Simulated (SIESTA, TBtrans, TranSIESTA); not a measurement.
# Green-function transport: 7 atomic layers of ZnSe(001), Se-terminated, between Ag(100) leads (relaxed at zero bias, lead layers held), part 4 of 4

Aim: how much does the transmission of 7 atomic layers of ZnSe(001), Se-terminated, between Ag(100) leads (relaxed at zero bias, lead layers held) hang on the level of theory, and what does each level cost? The current runs along the third cell vector; the first and last atoms are layers of the leads.

SIESTA 5.4.2, TranSIESTA 5.4.2 and TBtrans 5.4.2; PBE, numerical atomic orbitals (DZP), PseudoDojo norm-conserving files converted to PSML; other levels are named step by step (the session's first sound run).

So far, transmission at the Fermi level: step 5 (T(E) at 0 V) 0.0148; step 7 (case periodic cell) 0.0149; step 9 (case basis SZP, periodic cell) 0.00831; step 11 (LDA PseudoDojo norm-conserving, case functional LDA, periodic …) 0.0197.

## (13) Transmission at zero bias

This step: PBE, numerical atomic orbitals (DZP), PseudoDojo norm-conserving files converted to PSML; Hamiltonian of the periodic cell between leads' self-energies (TBtrans 5.4.2).

Contents of TBT.fdf:

```
TS.Voltage 0 eV
TBT.HS DEV.TSHS
%block TBT.k
  24 0 0 0.0
  0 24 0 0.0
  0 0 1 0.0
%endblock TBT.k
%block TBT.Contour.line
  from -0.62 eV to 0.62 eV
  delta 0.04 eV
  method mid-rule
%endblock TBT.Contour.line
TBT.T.Bulk true
TBT.DOS.Gf true
TBT.T.Eig 0
TBT.Elecs.Eta 0.0001 eV
%include DEV.fdf
```

On the command line:

```bash
$ OMP_NUM_THREADS=1 mpirun -n 4 tbtrans TBT.fdf > dense.tbt0.out
```

The log of the run:

```text
[set-up: chosen lines alone; mixer, timer, moment and ruler lines and repeats of a warning are left out throughout]
                           *  WELCOME TO TBtrans  *
reinit: Reading from file TBT.fdf
reinit: System Label: DEV
tbt: Number of transport k-points = 290
tbt: Electronic temperature (reference)             =  300.0000 K
tbt: No applied bias
tbt:           >> Electrodes <<
tbt: >> Left
tbt:   Chemical shift                               =    0.000000 eV
tbt:   Electronic temperature                       =  300.000000 K
[...]
tbt:   Electronic temperature                       =  300.000000 K
tbt:   Electrode self-energy imaginary Eta          =  0.1000E-03 eV
ts:              >> TBtrans contour <<
 Left principal cell is perfect!
 Right principal cell is perfect!
Region (17): [A]-device
  [ 9 -- 25 ]
  [ 1 -- 8 ]
  [ 9 -- 14 ]
  [ 26 -- 33 ]
  [ 19 -- 25 ]
Region (4): [TRI] device region
tbt: [memory] sum of electrode and sparse: 11.382 MB
tbt: Estimated file size of DEV.TBT.nc: 21.484 MB
[...]
Currents (ensure entire Fermi function window):
Left -> Right, V [V] / I [A]:  0.00000     V /  0.00000     A
Left -> Right, V [V] / P [W]:  0.00000     V /  0.00000     W
```

Elapsed: 15 min, on 4 MPI ranks of Arm Neoverse V1, shared host; peak memory 0.23 GiB.

One spin. Transmission against energy, zero at the Fermi level:

| energy (eV) | transmission |
| --- | --- |
| -0.600 | 0.0295 |
| -0.560 | 0.0239 |
| -0.520 | 0.0222 |
| -0.480 | 0.0208 |
| -0.440 | 0.0193 |
| -0.400 | 0.0184 |
| -0.360 | 0.0177 |
| -0.320 | 0.0171 |
| -0.280 | 0.0166 |
| -0.240 | 0.0162 |
| -0.200 | 0.0159 |
| -0.160 | 0.0156 |
| -0.120 | 0.0154 |
| -0.080 | 0.0152 |
| -0.040 | 0.0151 |
| 0.000 | 0.0150 |
| 0.040 | 0.0150 |
| 0.080 | 0.0149 |
| 0.120 | 0.0150 |
| 0.160 | 0.0151 |
| 0.200 | 0.0152 |
| 0.240 | 0.0155 |
| 0.280 | 0.0158 |
| 0.320 | 0.0162 |
| 0.360 | 0.0166 |
| 0.400 | 0.0170 |
| 0.440 | 0.0175 |
| 0.480 | 0.0181 |
| 0.520 | 0.0187 |
| 0.560 | 0.0194 |
| 0.600 | 0.0203 |

The conductance is 0.0150 G0, 1.1 % over that of the case PBE, DZP. Per area that is a resistance of 0.148 Ω µm².

## (14) The ladder of levels

This step: transmission of one junction over levels of basis, functional and code, with cost (SIESTA post-processed).

The levels are set side by side. They share one geometry, unless a row names other leads, so they differ by the settings that each row names.

Times from shared hosts. Ladder, by row:

| level | program | T at E_F, sum over listed spins | conductance (G0) | r.m.s. of T(E) from the first row | core-minutes, all zero-bias steps |
| --- | --- | --- | --- | --- | --- |
| PBE, DZP | TBtrans | 0.01483 | 0.01486 | 0 | 54.98 |
| periodic cell | TBtrans | 0.01489 | 0.01492 | 0.00234 | 40.14 |
| basis SZP, periodic cell | TBtrans | 0.008312 | 0.008329 | 0.008169 | 16.12 |
| functional LDA, periodic cell | TBtrans | 0.01967 | 0.01971 | 0.008072 | 42.81 |
| periodic cell, transverse k mesh 24×24 | TBtrans | 0.015 | 0.01503 | 0.001283 | 86.28 |

1e-10 stands for smaller values and for energies where a level's lead has no channel. Transmission against energy, zero at the Fermi level:

| energy (eV) | PBE, DZP | periodic cell | basis SZP, periodic cell | functional LDA, periodic cell | periodic cell, transverse k mesh … |
| --- | --- | --- | --- | --- | --- |
| -0.600 | 0.0245 | 0.0367 | 0.0171 | 0.0297 | 0.0295 |
| -0.520 | 0.0202 | 0.0219 | 0.0139 | 0.0496 | 0.0222 |
| -0.440 | 0.0183 | 0.0193 | 0.0122 | 0.0266 | 0.0193 |
| -0.360 | 0.0170 | 0.0178 | 0.0111 | 0.0237 | 0.0177 |
| -0.240 | 0.0158 | 0.0163 | 0.00982 | 0.0215 | 0.0162 |
| -0.160 | 0.0153 | 0.0156 | 0.00920 | 0.0206 | 0.0156 |
| -0.080 | 0.0150 | 0.0152 | 0.00871 | 0.0200 | 0.0152 |
| 0.000 | 0.0148 | 0.0149 | 0.00831 | 0.0197 | 0.0150 |
| 0.080 | 0.0149 | 0.0148 | 0.00800 | 0.0196 | 0.0149 |
| 0.160 | 0.0150 | 0.0148 | 0.00777 | 0.0201 | 0.0151 |
| 0.240 | 0.0158 | 0.0155 | 0.00768 | 0.0208 | 0.0155 |
| 0.360 | 0.0172 | 0.0167 | 0.00764 | 0.0226 | 0.0166 |
| 0.440 | 0.0185 | 0.0178 | 0.00765 | 0.0241 | 0.0175 |
| 0.520 | 0.0201 | 0.0191 | 0.00777 | 0.0260 | 0.0187 |
| 0.600 | 0.0221 | 0.0208 | 0.00793 | 0.0284 | 0.0203 |

## (15) Results

```json
{
 "conductance, PBE, DZP": "0.0149 G₀",
 "conductance, periodic cell": "0.0149 G₀",
 "conductance, basis SZP, periodic cell": "0.00833 G₀",
 "conductance, functional LDA, periodic cell": "0.0197 G₀",
 "conductance, periodic cell, transverse k mesh 24×24": "0.0150 G₀",
 "largest force component left on a free atom in the relaxation shown, at its settings": "0.0759 eV/Å"
}
```

**Reading.** The conductance is 0.0149 G0 by PBE, DZP and spans 0.00833 (basis SZP, periodic cell) to 0.0197 G0 (functional LDA, periodic cell) over the 5 levels of the ladder counted here; side tests aren't counted. So the choice decides the result. In the case PBE, DZP the junction passes 0.81 % of what the lead's channels allow. Among rungs that give a conductance the cost spans 16 to 86 core-minutes on shared hosts, where costs within about 30 % count as alike and the number of cycles enters too; among the ladder's rungs the cheapest within 10 % of the conductance by PBE, DZP is periodic cell, a match at the Fermi level that need not hold over the whole curve. T(E) is not on one transverse mesh throughout (12×12 and 24×24), so differences between cases hold the meshes' errors too. TranSIESTA warns that the electrodes have fewer than the 20 k-points along the current that it recommends. The first level has open boundaries; rungs on a periodic cell are best compared with each other, since against an open run the change of boundary enters too. The barrier is strained to the lead's lattice, with one termination and registry; semilocal functionals give it too small a gap. Of the session's 17 records, 4 are not shown: repeated electrode runs and relaxations, cycles of the same form as earlier ones, some side tests of settings, or summaries that rest on unsound runs.

[Logs are printed without paths, hosts, clocks, repeated set-up lines and the standing remarks that a program may print on its own settings, such as how far it seeks lower states.]

[Hosts, paths, dates, database ids (printed as entryN), source tags and the programs' standing remarks are cut or masked in the printed files.]

[The hand estimate by Mott's formula is printed only where it lies within 25 % of the full integral.]
